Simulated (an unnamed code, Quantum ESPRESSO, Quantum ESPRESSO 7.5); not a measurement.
**Gate doping of 1T-ZnF2, 1 layer**

Aim: where the induced charge goes and how the bands change when 1T-ZnF2, 1 layer is doped by a gate.

Calculated with Quantum ESPRESSO 7.5; plane-wave DFT, PBE, GBRV ultrasoft pseudopotentials (geometry by the unnamed code with PAW datasets; geometry under PBE).

**1. Set-up**

The cell holds 3 atoms: 2 F and 1 Zn. Cell: a = 2.439 Å, b = 2.439 Å, c = 24.075 Å, α = 90.0°, β = 90.0°, γ = 120.0°. It derives from ZnF2. Vacuum lies along c.

This sheet is a model structure: its symmetry is held, and its stability is not tested here.

**2. Relaxation with the unnamed code**

The geometry comes first, from a plane-wave PAW code, so that the later runs on this slab share one structure.

The input, input.yaml:

```yaml
crystal:
  lattice:
    - [2.438894, 0.0, 0.0]
    - [-1.219447, 2.1121441611, 0.0]
    - [0.0, 0.0, 24.0748651544]
  atoms:
    - { symbol: F, position: [0.6666666667, 0.3333333333, 0.4569080628] }
    - { symbol: Zn, position: [0.0, 0.0, 0.5] }
    - { symbol: F, position: [0.3333333333, 0.6666666667, 0.5430919372] }
kpoints:
  mp_grid: { grid: [12, 12, 1] }
hamiltonian:
  xc: pbe
scf:
  occupations: { method: fermi_dirac, width: 0.05 }
  convergence: { dr2_threshold: 1.0e-08 }
efield:
  axis: 3
  dipole_correction: true
  ramp_position: 0.97
  ramp_width: 0.04
relax:
  f_tol: 0.01
  cell: { fix: [c, alpha, beta] }
output:
  write_potential: true
  write_density: true
  volumetric_format: npy
```

On the command line:

```bash
dft run input.yaml --threads 4 --pin off --max-ram 8192MiB --backend cpu --events-out ev --progress --plain --runs-dir out
```

Numbers of over 12 decimals in the logs are rounded to 6 here.

The log of the run:

```text
Warning: relax.cell: scf.convergence.dr2_threshold = 1e-8 eV is looser than the 3e-10 eV advised for a relaxation that steers and ends on the stress (1e-10 eV for each atom of the cell: 3). What an SCF threshold leaves in a stress goes as its square root, and in the free energy as the threshold itself, and one threshold admits the most on a small cell: [figures from the program's tests cut] Set scf.convergence.dr2_threshold to 3e-10 eV or tighter. The threshold is an SCF's pass mark: one that does not reach it within its budget of iterations ends unconverged, or closes short of it on a stop that the run arms, and scf.convergence.dr2_threshold's page says what that costs each kind of run
Engine: dft, aarch64-unknown-linux-gnu
Pseudopotentials: kind: paw
Pseudopotential: F, paw, valence charge 7, recommended cutoff 420 eV (normal), F.paw
Pseudopotential: Zn, paw, valence charge 12, recommended cutoff 420 eV (normal), Zn.paw
Functional definition: PBE
  parameter kappa = 0.804
  parameter beta = 0.066725
  exchange = pbe_x(kappa = kappa, mu = beta*pi^2/3)
  correlation = pbe_c(beta = beta)
Crystal: 3 atoms, lattice volume = 124.017 Å³
Basis set: ecut = 420 eV, 2355 PW (Γ), exchange–correlation on 36×36×324 points (8 copies of the dense FFT grid, shifted against one another)
Bands: 17, of which v1, the nominal top of the filled ones, is band 13 counted from 1 (12 counted from 0)
Symmetry: 6 space group operations
k-points: 19 of 144 (time reversal used)
Non-local potential: F, projectors of the file, l = 0: 2, l = 1: 2, l = 2: 1
Non-local potential: Zn, projectors of the file, l = 0: 2, l = 1: 2, l = 2: 3, l = 3: 1
PAW form: soft (Blöchl's): semilocal exchange-correlation on the pseudo side does not see the compensation charge
PAW one-centre angular grid: F, 110 points (default); XC on 64 Gauss nodes
PAW one-centre angular grid: Zn, 590 points (default); XC on 64 Gauss nodes
Initial density: superposition of atomic densities (neutral atoms: chi_scale 0, normalization atom), corrected by the library's trained network
Initial wavefunctions: pseudopotential atomic-orbital guess
Functional: x = pbe(κ = 0.804, μ = 0.219515), c = pbe(β = 0.066725)
SCF iter   1: F=—  HF=-4931.091043 eV  |F-HF|=—  |Δ(HF+E_count)|=         —  Δρ=2.46e-3  dr2=2.22e-2  ethr=1.77e-3  p=0.000 e·Å  D=2.91e-6 V/Å  ΔV_dip=-0.00 eV  dr2_dipole=6.09e-9  V_vac-E_F(+/−)=3.60/3.60 eV  ⟨swp⟩=8.3  Hψ=2334  notcnv=0
efield: sawtooth ramp at fractional position 0.9700 (set: `efield.ramp_position`, or a place that a band, a saddle search or an elastic batch's reference lends), width 0.0400; the density the first Hamiltonian is built on has a dipole p = 0.000 e·Å; the dipole correction subtracts the counter field D = 2.91e-6 V/Å, which shifts the + side's vacuum level by -0.00 eV against the − side's; the planar-averaged density in the ramp window peaks in size at 2.8e-6 e/Å³
preconditioner: auto → none  [insulator: Δε(μ)=5.890 eV  Ē_g=18.560 eV  σ=0.050 eV  W_gap=1.00  n_scr=16 (ndim 8)  ℏωp=17.0 eV  f_vac=0.800  D(μ)=0.00/eV (n_scr^D=0)  ε∞_Penn≈1.8]
SCF iter   2: F=—  HF=-4931.082046 eV  |F-HF|=—  |Δ(HF+E_count)|=   9.00e-3  Δρ=1.37e-3  dr2=1.96e-3  ethr=8.53e-5  p=0.000 e·Å  D=6.96e-5 V/Å  ΔV_dip=-0.00 eV  dr2_dipole=1.16e-8  V_vac-E_F(+/−)=4.12/4.12 eV  ⟨swp⟩=3.9  Hψ=944  notcnv=0
SCF iter   3: F=—  HF=-4931.082112 eV  |F-HF|=—  |Δ(HF+E_count)|=   6.57e-5  Δρ=4.30e-4  dr2=3.48e-4  ethr=7.53e-6  p=-0.000 e·Å  D=-2.35e-5 V/Å  ΔV_dip=0.00 eV  dr2_dipole=3.46e-9  V_vac-E_F(+/−)=4.24/4.24 eV  ⟨swp⟩=3.6  Hψ=759  notcnv=0
SCF iter   4: F=—  HF=-4931.082482 eV  |F-HF|=—  |Δ(HF+E_count)|=   3.70e-4  Δρ=3.62e-4  dr2=9.59e-5  ethr=1.34e-6  p=0.000 e·Å  D=2.97e-5 V/Å  ΔV_dip=-0.00 eV  dr2_dipole=2.47e-9  V_vac-E_F(+/−)=4.35/4.35 eV  ⟨swp⟩=3.7  Hψ=829  notcnv=0
SCF iter   5: F=—  HF=-4931.082768 eV  |F-HF|=—  |Δ(HF+E_count)|=   2.86e-4  Δρ=2.20e-5  dr2=2.54e-7  ethr=3.69e-7  p=-0.000 e·Å  D=-4.39e-6 V/Å  ΔV_dip=0.00 eV  dr2_dipole=4.41e-10  V_vac-E_F(+/−)=4.42/4.42 eV  ⟨swp⟩=4.3  Hψ=867  notcnv=0
SCF iter   6: F=—  HF=-4931.082770 eV  |F-HF|=—  |Δ(HF+E_count)|=   1.74e-6  Δρ=1.02e-5  dr2=8.53e-8  ethr=9.79e-10  p=0.000 e·Å  D=1.91e-5 V/Å  ΔV_dip=-0.00 eV  dr2_dipole=7.05e-10  V_vac-E_F(+/−)=4.42/4.42 eV  ⟨swp⟩=3.3  Hψ=802  notcnv=0
SCF iter   7: F=-4931.082770 eV  HF=-4931.082770 eV  |F-HF|=5.91e-8  |Δ(HF+E_count)|=   2.97e-7  Δρ=2.28e-6  dr2=5.68e-9  ethr=3.85e-11  p=-0.000 e·Å  D=-2.21e-6 V/Å  ΔV_dip=0.00 eV  dr2_dipole=3.00e-10  V_vac-E_F(+/−)=4.42/4.41 eV  ⟨swp⟩=9.3  Hψ=2980  notcnv=0
SCF 1 converged in 7 iterations: F = -4931.082770 eV  dr2 = 5.68e-9
  greatest PAW one-centre occupation: 1.000 electrons in one spin orbital (limit 2), on the Zn atom at site 1 (counted from 0), in its partial waves of l = 2
relax step   1: F+E_penalty+E_count = -4931.08276992 eV  Δ(F+E_penalty+E_count) = +0.000e0 eV  max|allowed force component| = 8.919e0 eV/Å  Δτ_max = 0.0000 Å  P = +31.615 GPa  Ω = 124.017 Å³  fix = [c, alpha, beta]  reactions: c +23.918 GPa  (7 SCF iters, accepted)
Crystal: 3 atoms, lattice volume = 136.400 Å³
Basis set: ecut = 420 eV, 2739 PW (Γ), exchange–correlation on 36×36×324 points (8 copies of the dense FFT grid, shifted against one another)
Initial density: handed on by an earlier stage of this run
Initial wavefunctions: those handed on with the density
iter 1 solved again at ethr=6.19e-4 eV; its pass at ethr=3.10e-3 eV (dr2=1.61e-1 eV) is discarded
SCF iter   1: F=—  HF=-4933.953195 eV  |F-HF|=—  |Δ(HF+E_count)|=         —  Δρ=1.43e-2  dr2=1.60e-1  ethr=6.19e-4  p=-0.000 e·Å  D=-1.81e-6 V/Å  ΔV_dip=0.00 eV  dr2_dipole=4.52e-10  V_vac-E_F(+/−)=4.80/4.80 eV  ⟨swp⟩=1.3  Hψ=2599  notcnv=0
efield: sawtooth ramp at fractional position 0.9700 (set: `efield.ramp_position`, or a place that a band, a saddle search or an elastic batch's reference lends), width 0.0400; the density the first Hamiltonian is built on has a dipole p = -0.000 e·Å; the dipole correction subtracts the counter field D = -1.81e-6 V/Å, which shifts the + side's vacuum level by +0.00 eV against the − side's; the planar-averaged density in the ramp window peaks in size at 6.1e-6 e/Å³
preconditioner: auto → none  [insulator: Δε(μ)=5.341 eV  Ē_g=17.542 eV  σ=0.050 eV  W_gap=1.00  n_scr=14 (ndim 8)  ℏωp=16.2 eV  f_vac=0.800  D(μ)=0.00/eV (n_scr^D=0)  ε∞_Penn≈1.9]
[...]
relax step  13: F+E_penalty+E_count = -4936.88115896 eV  Δ(F+E_penalty+E_count) = +1.219e-3 eV  max|allowed force component| = 1.744e-2 eV/Å  Δτ_max = 0.0121 Å  P = -0.019 GPa  Ω = 209.790 Å³  energy of the carried Pulay correction = -1.029e-2 eV  fix = [c, alpha, beta]  reactions: c -0.013 GPa  (7 SCF iters, accepted)
relax step  14: F+E_penalty+E_count = -4936.88118799 eV  Δ(F+E_penalty+E_count) = -2.903e-5 eV  max|allowed force component| = 9.064e-4 eV/Å  Δτ_max = 0.0021 Å  P = +0.005 GPa  Ω = 209.795 Å³  energy of the carried Pulay correction = -1.030e-2 eV  fix = [c, alpha, beta]  reactions: c +0.014 GPa  (5 SCF iters, accepted)
iter 1 solved again at ethr=1.44e-6 eV; its pass at ethr=3.10e-3 eV (dr2=3.74e-4 eV) is discarded
SCF iter   1: F=—  HF=-4936.888996 eV  |F-HF|=—  |Δ(HF+E_count)|=         —  Δρ=3.46e-4  dr2=2.68e-5  ethr=1.44e-6  p=0.000 e·Å  D=4.35e-6 V/Å  ΔV_dip=-0.00 eV  dr2_dipole=6.96e-11  V_vac-E_F(+/−)=6.71/6.71 eV  ⟨swp⟩=3.2  Hψ=2889  notcnv=0
efield: sawtooth ramp at fractional position 0.9700 (set: `efield.ramp_position`, or a place that a band, a saddle search or an elastic batch's reference lends), width 0.0400; the density the first Hamiltonian is built on has a dipole p = 0.000 e·Å; the dipole correction subtracts the counter field D = 4.35e-6 V/Å, which shifts the + side's vacuum level by -0.00 eV against the − side's; the planar-averaged density in the ramp window peaks in size at 4.7e-6 e/Å³
preconditioner: auto → none  [insulator: Δε(μ)=4.544 eV  Ē_g=15.105 eV  σ=0.050 eV  W_gap=1.00  n_scr=14 (ndim 8)  ℏωp=13.1 eV  f_vac=0.808  D(μ)=0.00/eV (n_scr^D=0)  ε∞_Penn≈1.7]
SCF iter   2: F=—  HF=-4936.891331 eV  |F-HF|=—  |Δ(HF+E_count)|=   2.33e-3  Δρ=1.65e-4  dr2=1.26e-5  ethr=1.03e-7  p=0.000 e·Å  D=9.83e-6 V/Å  ΔV_dip=-0.00 eV  dr2_dipole=7.14e-11  V_vac-E_F(+/−)=6.71/6.71 eV  ⟨swp⟩=2.0  Hψ=638  notcnv=0
SCF iter   3: F=—  HF=-4936.892261 eV  |F-HF|=—  |Δ(HF+E_count)|=   9.30e-4  Δρ=8.25e-5  dr2=2.56e-6  ethr=4.84e-8  p=0.000 e·Å  D=3.75e-6 V/Å  ΔV_dip=-0.00 eV  dr2_dipole=8.90e-11  V_vac-E_F(+/−)=6.71/6.71 eV  ⟨swp⟩=2.0  Hψ=536  notcnv=0
SCF iter   4: F=—  HF=-4936.892636 eV  |F-HF|=—  |Δ(HF+E_count)|=   3.74e-4  Δρ=8.71e-6  dr2=3.18e-8  ethr=9.86e-9  p=0.000 e·Å  D=8.81e-6 V/Å  ΔV_dip=-0.00 eV  dr2_dipole=3.28e-11  V_vac-E_F(+/−)=6.71/6.71 eV  ⟨swp⟩=2.1  Hψ=673  notcnv=0
iter 5 met the thresholds in force, and the SCF goes on: an eigenvalue changes by 21.43 meV, over its tolerance of 3.16 meV (output.eigenvalues, Limitations)
SCF iter   5: F=-4936.892649 eV  HF=-4936.892646 eV  |F-HF|=2.67e-6  |Δ(HF+E_count)|=   1.06e-5  Δρ=3.33e-6  dr2=7.21e-9  ethr=3.85e-11  p=0.000 e·Å  D=4.80e-6 V/Å  ΔV_dip=-0.00 eV  dr2_dipole=3.83e-11  V_vac-E_F(+/−)=6.71/6.71 eV  ⟨swp⟩=14.9  Hψ=2883  notcnv=0
iter 6 met the thresholds in force, and the SCF goes on: an eigenvalue changes by 10.95 meV, over its tolerance of 3.16 meV (output.eigenvalues, Limitations)
SCF iter   6: F=-4936.892649 eV  HF=-4936.892649 eV  |F-HF|=9.22e-8  |Δ(HF+E_count)|=   2.58e-6  Δρ=8.44e-7  dr2=1.05e-9  ethr=2.77e-11  p=0.000 e·Å  D=8.64e-6 V/Å  ΔV_dip=-0.00 eV  dr2_dipole=2.78e-11  V_vac-E_F(+/−)=6.71/6.71 eV  ⟨swp⟩=9.9  Hψ=2606  notcnv=0
Mixer restart at iter 6: flushing history
SCF iter   7: F=-4936.892649 eV  HF=-4936.892649 eV  |F-HF|=6.92e-9  |Δ(HF+E_count)|=   9.47e-8  Δρ=1.98e-6  dr2=7.01e-9  ethr=4.05e-12  p=0.000 e·Å  D=1.71e-6 V/Å  ΔV_dip=-0.00 eV  dr2_dipole=2.34e-10  V_vac-E_F(+/−)=6.71/6.71 eV  ⟨swp⟩=7.3  Hψ=2360  notcnv=0
SCF 15 converged in 7 iterations: F = -4936.892649 eV  dr2 = 7.01e-9
relax step  15: F+E_penalty+E_count = -4936.89264880 eV  Δ(F+E_penalty+E_count) = -1.146e-2 eV  max|allowed force component| = 7.393e-4 eV/Å  Δτ_max = 0.0000 Å  P = +0.028 GPa  Ω = 209.795 Å³  fix = [c, alpha, beta]  reactions: c -0.001 GPa  stress off target by 4.18e-2 GPa on what of the cell is left free  SCF on the basis re-selected at this cell (its energy is not comparable with the rows above)  (7 SCF iters)
basis re-selected at this cell: Δ(F+E_penalty+E_count) = -1.146e-2 eV, ΔP = +0.022 GPa vs the last step (what re-selecting the basis moved, of the pressure what is left beyond the Pulay correction that the steps carried, after the strain that the cell walked since its last selection, with what the two solves' SCF thresholds leave and, on support functions, any second-order correction that the steps lacked; it is no m [...]
WARN: The output density's exchange-correlation potential varies sharply where the density is thin. Do not read a vacuum level from v_tot or v_xc, or from such a field of the output density. On a cell that repeats whose density bears no net charge and no dipole along the vacuum's axis use v_es (v_loc + v_h of the components); under efield.dipole_correction with no amplitude use v_es + v_field, which holds any externa [...]
SCF converged after 7 iterations
an eigenvalue changed by more than its tolerance at an iteration that met the thresholds in force, so the SCF went on 2 times, its first undamped step at iteration 6: the last check found none over its tolerance
Free energy (F): -4936.892649 eV
Harris-Foulkes:  -4936.892649 eV  (|F-HF|=6.92e-9)
Internal energy: -4936.892649 eV  (E = F + TS)
E sigma→0 (E₀):  -4936.892649 eV
Fermi energy:    -4.671287 eV
Dipole field:    D = 0.000022 V/Å  (p = 0.000025 e·Å, saw-weighted, corrected)
Work function:   Φ+ = 6.7073 eV   Φ− = 6.7078 eV
Levels:          The Fermi level and band energies are counted from a zero that moves with the ramp; work functions are not
--- Per-component energies (eV) ---
  E_band       = -317.575599
  E_kinetic    = 542.328660
  E_local      = -24598.828314  (includes V_loc(G=0)·N_el)
  E_nonlocal   = 771.080425
  E_hartree    = 11882.785186
  E_xc         = -293.984569
  E_vxc        = -252.999627  (∫ρ·V_xc dr)
  E_paw        = -2238.090354  (= ΣΔE_a)
  E_vpaw       = -544.731318  (= ΣTr[D̂ρ^β])
  E_aug_tail   = 0.003727  (compensation charges beyond the density's cutoff)
  E_efield     = 0.000000  (sawtooth field / dipole correction)
  E_vefield    = -0.000136  (∫n·V_field dr)
  E_ewald      = 8997.812591
  E_smearing   = -0.000000  (= −TS)
  E_closure    = -0.000000  (closes the sum)
  Σ components = -4936.892649   (vs F -4936.892649, Δ=0.00e0)
--- Forces (eV/Å), atoms counted from 1 ---
  atom   1  F      0.00000000     0.00000000     0.00069959
  atom   2  Zn     0.00000000     0.00000000     0.00006013
  atom   3  F      0.00000000    -0.00000000    -0.00072906
  max |Σ_I F_I| component: 3.07e-5 eV/Å
--- Stress (GPa, compression-positive) ---
        0.041844      -0.000000       0.000000
       -0.000000       0.041844       0.000000
       -0.000000       0.000000      -0.001112
  P = ⅓ Tr σ = 0.0275 GPa (0.275 kbar)
--- Band table (eV; the first three rows and the last of 19) ---
  k-point 0: bands = [... 9 lower, -8.4806, -8.1871, -7.0208, -7.0208, -2.4752, 0.7995, 1.8935, 2.2935]
  k-point 1: bands = [... 9 lower, -8.4163, -8.1389, -7.1361, -7.0397, -2.2321, 0.9695, 2.0251, 2.4253]
  k-point 2: bands = [... 9 lower, -8.4430, -8.0365, -7.4127, -7.0765, -1.5860, 1.4395, 2.4157, 2.8171]
  k-point 18: bands = [... 9 lower, -8.9142, -8.9142, -7.3400, -7.3400, 1.8943, 5.4056, 5.4056, 5.4347]
--- Relaxed structure (12 steps of the walk, 12 accepted, 3 SCFs on fresh bases) ---
  F+E_penalty+E_count = -4936.89264880 eV   max|allowed force component| = 7.393e-4 eV/Å   (the final SCF, on the basis selected at the relaxed cell)
  cell:  # Å, volume = 209.7946 Å³
    - [3.172122, 0, 0]
    - [-1.586061, 2.747138, 0]
    - [0, 0, 24.0748651544]
  atoms:
    - { symbol: F, position: [0.666667, 0.333333, 0.459265] }
    - { symbol: Zn, position: [0, 0, 0.500000] }
    - { symbol: F, position: [0.333333, 0.666667, 0.540735] }
```

Run time: 20 s. Hardware: 4 threads of Arm Neoverse V2, shared host; peak memory 0.47 GiB; 77 s of CPU time.

Step by step:

```
step  energy less that of the first step (eV)  largest force component (eV/Å)  pressure (GPa)  volume (Å³)
   1                                   0.0000                          8.9191           31.61       124.02
   2                                  -2.8067                          4.5660           17.05       136.40
   3                                  -4.2831                          1.6751            7.37       149.50
   4                                  -4.7777                          0.3296            1.59       163.08
   5                                  -4.8165                          0.0063           -0.45       169.35
  6*                                  -5.3206                          0.1099            3.03       169.35
   7                                  -5.5739                          0.1162            1.47       182.46
   8                                  -5.6799                          0.1018            0.16       197.29
   9                                  -5.6770                          0.0212           -0.14       201.46
  10                                  -5.6784                          0.0093           -0.04       200.90
 11*                                  -5.7878                          0.0173            0.53       200.90
  12                                  -5.7996                          0.0032            0.21       206.13
  13                                  -5.7984                          0.0174           -0.02       209.79
  14                                  -5.7984                          0.0009            0.01       209.79
 15*                                  -5.8099                          0.0007            0.03       209.79
```

Relaxation steps marked * repeat the geometry before them on a plane-wave basis chosen anew for their cell, so energy and pressure can jump there.

Forces are held to the 6 operations that the run works with; a distortion that breaks them can't arise in this run.

```
cell as run  before  after   change
      a (Å)   2.439  3.172  +30.1 %
      b (Å)   2.439  3.172  +30.1 %
```

The atoms that moved most (Å, along periodic axes as changes of fractional coordinates times the final cell, across vacuum about the mean position):

```
atom     dx     dy      dz  length
  F3  0.000  0.000  -0.057   0.057
  F1  0.000  0.000   0.057   0.057
```

Final coordinates:

```xyz
3
Lattice="3.1721 0.0000 0.0000 -1.5861 2.7471 0.0000 0.0000 0.0000 24.0749" Properties=species:S:1:pos:R:3
F     1.5861    0.9157   11.0567
Zn    0.0000    0.0000   12.0374
F     0.0000    1.8314   13.0181
```

Numbers from this step:

- free energy: -4936.8926 eV
- Fermi energy: -4.671 eV
- gap by band count: 4.546 eV
- symmetry operations: 6
- dipole along the normal: 2.53e-5 e·Å
- vacuum level at the upper face over a Fermi level inside the gap: 6.707 eV
- vacuum level at the lower face over a Fermi level inside the gap: 6.708 eV

(Part 1 of 8 ends here.)

[Logs are printed without paths, hosts, clocks, repeated set-up lines and the standing remarks that a program may print on its own settings, such as how far it seeks lower states.]

[Hosts, paths, dates, database ids (printed as entryN), source tags and the programs' standing remarks are cut or masked in the printed files.]

[Maps of the electrostatic potential energy from the unnamed code leave out the sawtooth potential of an applied field or a dipole correction, so their vacuum need not be flat; planar profiles and work functions include it.]
